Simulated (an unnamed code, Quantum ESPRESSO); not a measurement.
# Screening length, field energy and apparent supercell permittivity of a bismuthene monolayer in a normal electric field

A layer placed between gate electrodes shortens the path over which the voltage drops. For one layer of bismuthene, the dipole is known without a field and in a weak field along the normal. These two values should fix the screening length and the energy in a field three times stronger. They also show what permittivity one would wrongly assign to the layer by averaging over its supercell. My first attempt at the energy contains an error, which is found and corrected below.

## Dipole, potential step and length

For a neutral slab in an outer field $F_0$, the force theorem gives

$$\frac{dE}{dF_0}=-p(F_0),$$

where $p$ is the self-consistent dipole of one cell. This holds for any variational density functional. The approximation is a linear response,

$$p=p_0+\alpha F_0 .$$

A layer of dipoles with one $p$ per area $A$ steps the potential by $p/(\varepsilon_0A)$. The induced part opposes the outer voltage drop. Over a distance $L$ containing the slab, the drop is therefore $F_0(L-\ell)$ if $p_0$ is negligible, with

$$\ell=\frac{\alpha}{\varepsilon_0A}.$$

For a perfect conductor, $\ell$ is the distance between its image planes. In a dielectric of thickness $t_\text{eff}$ the field is $F_0/\varepsilon$, so that $\ell=t_\text{eff}(1-1/\varepsilon)$, which is always less than $t_\text{eff}$.

| quantity | symbol | value | unit | origin |
| --- | --- | --- | --- | --- |
| dipole of a cell without field, counted along the field direction | $p_0$ | 2.082×10⁻⁵ | e Å | computed [1] |
| weak field in the vacuum | $F_1$ | 0.1000 | V/Å | computed [1] |
| dipole in that field | $p_1$ | 0.043075 | e Å | computed [1] |
| stronger field | $F_3$ | 0.3000 | V/Å | computed [1] |
| area of the cell | $A$ | 16.38 | Å² | computed [1] |
| distance between the outer atomic planes | $t$ | 1.720 | Å | computed [1] |
| period of the supercell along the normal | $c$ | 18.74 | Å | computed [1] |
| gap without field | $E_g$ | 0.5561 | eV | computed [1] |

[1] Computed: Quantum ESPRESSO 7.5, plane-wave DFT, PBE, GBRV ultrasoft pseudopotentials.

Constants: $\varepsilon_0$ = 8.8542×10⁻¹² F/m; $e$ = 1.6022×10⁻¹⁹ C.

The atoms are held at a geometry relaxed with another plane-wave code, the unnamed code. The free-standing layer is a buckled honeycomb with a centre of inversion, so $p_0$ should vanish; its tiny computed value is numerical residue.

## From the weak field to the stronger one

With charge in $e$ and length in Å, the vacuum permittivity is

$$\tilde\varepsilon_0=\frac{8.8542\times10^{-12}}{1.6022\times10^{-19}}\times10^{-10}=0.005526\ e/(\mathrm{V\,Å}).$$

The polarisability follows from the two dipoles:

$$\alpha=\frac{p_1-p_0}{F_1}=\frac{0.043075-2.082\times10^{-5}}{0.1000}=0.4305\ e\,\mathrm{Å^2/V}.$$

The screening length is then

$$\ell=\frac{0.4305}{0.005526\times16.38}=4.756\ \mathrm{Å}.$$

It exceeds the distance between the outer atomic planes by

$$\ell-t=4.756-1.720=3.04\ \mathrm{Å}.$$

The electron cloud reaches beyond the nuclei and screens there too. Taking $t$ as the dielectric thickness would require $1-1/\varepsilon$ to be greater than one, which no ordinary dielectric with $\varepsilon>1$ allows.

At the stronger field the dipole is

$$p_3=p_0+\alpha F_3=2.082\times10^{-5}+0.4305\times0.3000=0.1292\ e\,\mathrm{Å}.$$

A dipole in a field has the energy $-pF$. Inserting the dipole at $F_3$ gives

$$\Delta E=-p_0F_3-\alpha F_3^2,$$

$$\Delta E=\left(-2.082\times10^{-5}\times0.3000-0.4305\times0.3000^2\right)\times1000=-38.75\ \mathrm{meV}.$$

## The slope raises the alarm

This energy must obey the force theorem from which the derivation began. Its derivative with respect to the field is $-p_0-2\alpha F_0$, whereas the theorem requires $-p_0-\alpha F_0$. The slope contains twice the induced dipole.

The expression $-pF$ describes a dipole that already has its full size. Here the induced part grows with the field, and half of its energy of interaction is spent on polarising the slab. Integrating the force theorem from zero field accounts for that cost:

$$\Delta E=-\int_0^{F_3}p\,dF_0=-p_0F_3-\tfrac12\alpha F_3^2 .$$

The residual dipole contributes $-6.246\times10^{-6}$ eV and the induced one $-0.01937$ eV, so

$$\Delta E=\left(-6.246\times10^{-6}-0.01937\right)\times1000=-19.38\ \mathrm{meV}.$$

The dipole and the screening length did not pass through the faulty step and remain valid.

## Potential step, supercell and pull

The vacuum level steps across the slab by

$$\Delta V=\frac{p_3}{\tilde\varepsilon_0A}=\frac{0.1292}{0.005526\times16.38}=1.43\ \mathrm{V}.$$

This is larger than $E_g/e$, but it is not a bias acting across the layer: it opposes the outer voltage drop.

In a supercell of height $c$, the mean field is $F_0(1-\ell/c)$. Dividing the vacuum field by this mean gives the apparent permittivity

$$\varepsilon_\text{cell}=\frac{1}{1-\ell/c}=\frac{1}{1-4.756/18.74}=1.34 .$$

As the vacuum is widened, this number tends to one although the layer stays the same. It is therefore no property of bismuthene.

Holding the atoms does not spoil $\alpha$. Inversion exchanges the two atoms of the cell, so equal small shifts of either along the normal would produce equal dipoles. Shifting both together moves a neutral layer and produces none, so each contribution is zero. The field can change the buckling only in second order. The scale of that effect is the electrostatic pull on each face under full screening:

$$\tfrac12\varepsilon_0F_3^2=\tfrac12\times8.8542\times10^{-12}\times(0.3000\times10^{10})^2\times10^{-9}=0.0398\ \mathrm{GPa}.$$

This is small beside the stiffness of ordinary solids, roughly tens of GPa.

| step | symbol | value | unit |
| --- | --- | --- | --- |
| vacuum permittivity in e/(V Å) | $\tilde\varepsilon_0$ | 0.005526 | e/(V Å) |
| polarisability of a cell | $\alpha$ | 0.4305 | e Å²/V |
| screening length | $\ell$ | 4.756 | Å |
| screening length less the distance between the outer planes | $\ell-t$ | 3.04 | Å |
| dipole at the stronger field | $p_3$ | 0.1292 | e Å |
| change of energy at the stronger field | $\Delta E$ | −19.38 | meV |
| step of the vacuum level across the slab at that field | $\Delta V$ | 1.43 | V |
| apparent permittivity of the supercell | $\varepsilon_{cell}$ | 1.34 | – |
| electrostatic pull on each face if the field were screened fully | $\tfrac12\varepsilon_0F^2$ | 0.0398 | GPa |

## Against the self-consistent runs

The reference is a set of PBE calculations with a dipole correction, in which the charge density adjusts fully to each field.

Computed dipole and energy, atoms held (computed: Quantum ESPRESSO 7.5, plane-wave DFT, PBE, GBRV ultrasoft pseudopotentials):

| field (V/Å) | dipole (e Å) | energy change (meV) |
| --- | --- | --- |
| 0 | 2.082×10⁻⁵ | 0 |
| 0.1000 | 0.04308 | −2.157 |
| 0.2000 | 0.08625 | −8.629 |
| 0.3000 | 0.1297 | −19.43 |

| quantity | estimate | reference | unit | estimate less reference |
| --- | --- | --- | --- | --- |
| dipole at the stronger field; reference: self-consistent run with a dipole correction | 0.1292 | 0.1297 (a) | e Å | −5.0×10⁻⁴ |
| change of energy; reference: difference of total energies | −19.38 | −19.43 (a) | meV | +0.050 (+0.3 %) |

(a) Full calculation, as in [1].

The estimated dipole is about 0.4 % too small, and the energy is 0.3 % too shallow. The table shows why: the dipole divided by the field rises by a few tenths of a per cent from the weak field to the strongest. Inversion symmetry forbids a quadratic term in the dipole, so the first correction is cubic. Its positive sign also deepens the energy, in line with the second miss.

Since $\alpha$ comes from the same set of runs, the agreement tests linearity and the force theorem, not PBE. The linear model must fail once the field is strong enough to transfer charge between the faces or pull electrons into the vacuum. Up to 0.3000 V/Å, it holds here within a per cent.

## Use in a gated gap

Consider a neutral layer between two electrodes a distance $L$ apart, with vacuum on both sides. A voltage $V$ produces the vacuum field

$$F_0=\frac{V}{L-\ell}.$$

A small error $\delta\ell$ changes this field by the fraction $\delta\ell/(L-\ell)$. In a gap of about 100 Å, a field wanted to 1 % can bear an error of about 1 Å in $\ell$, or roughly 20 %.

The likely errors of the electronic structure are smaller, though this is an argument and not a test. PBE tends to make gaps too small, and the scalar-relativistic pseudopotentials omit spin–orbit coupling, which is strong in bismuth. Both affect $\varepsilon$, but $\ell=t_\text{eff}(1-1/\varepsilon)$ responds weakly when $\varepsilon$ is large: near $\varepsilon=10$, a 10 % error in $\varepsilon$ moves $\ell$ by only about 1 %.

For this design, $\ell$ is the number to carry over. The value $\varepsilon_\text{cell}$ returns the same length only when paired with the full supercell height $c$; paired with the thickness of the layer, it would badly underestimate the screening. A single gate that charges the layer needs a separate treatment, as does the flat bismuthene bonded to silicon carbide, which has a different structure.

Measured cost of this study's runs, whether or not they are used above (PBE, Bi, 2 atoms), on shared hosts:

| program | run | k-mesh | cutoff | hardware | runs | wall time |
| --- | --- | --- | --- | --- | --- | --- |
| unnamed code | cell relaxation | 6×6×1 | 420 eV | 4 threads of Arm Neoverse V2 | 1 | 3.7 s |

Each time is that of one step. Some steps read the files of earlier runs, which need not all be listed here.
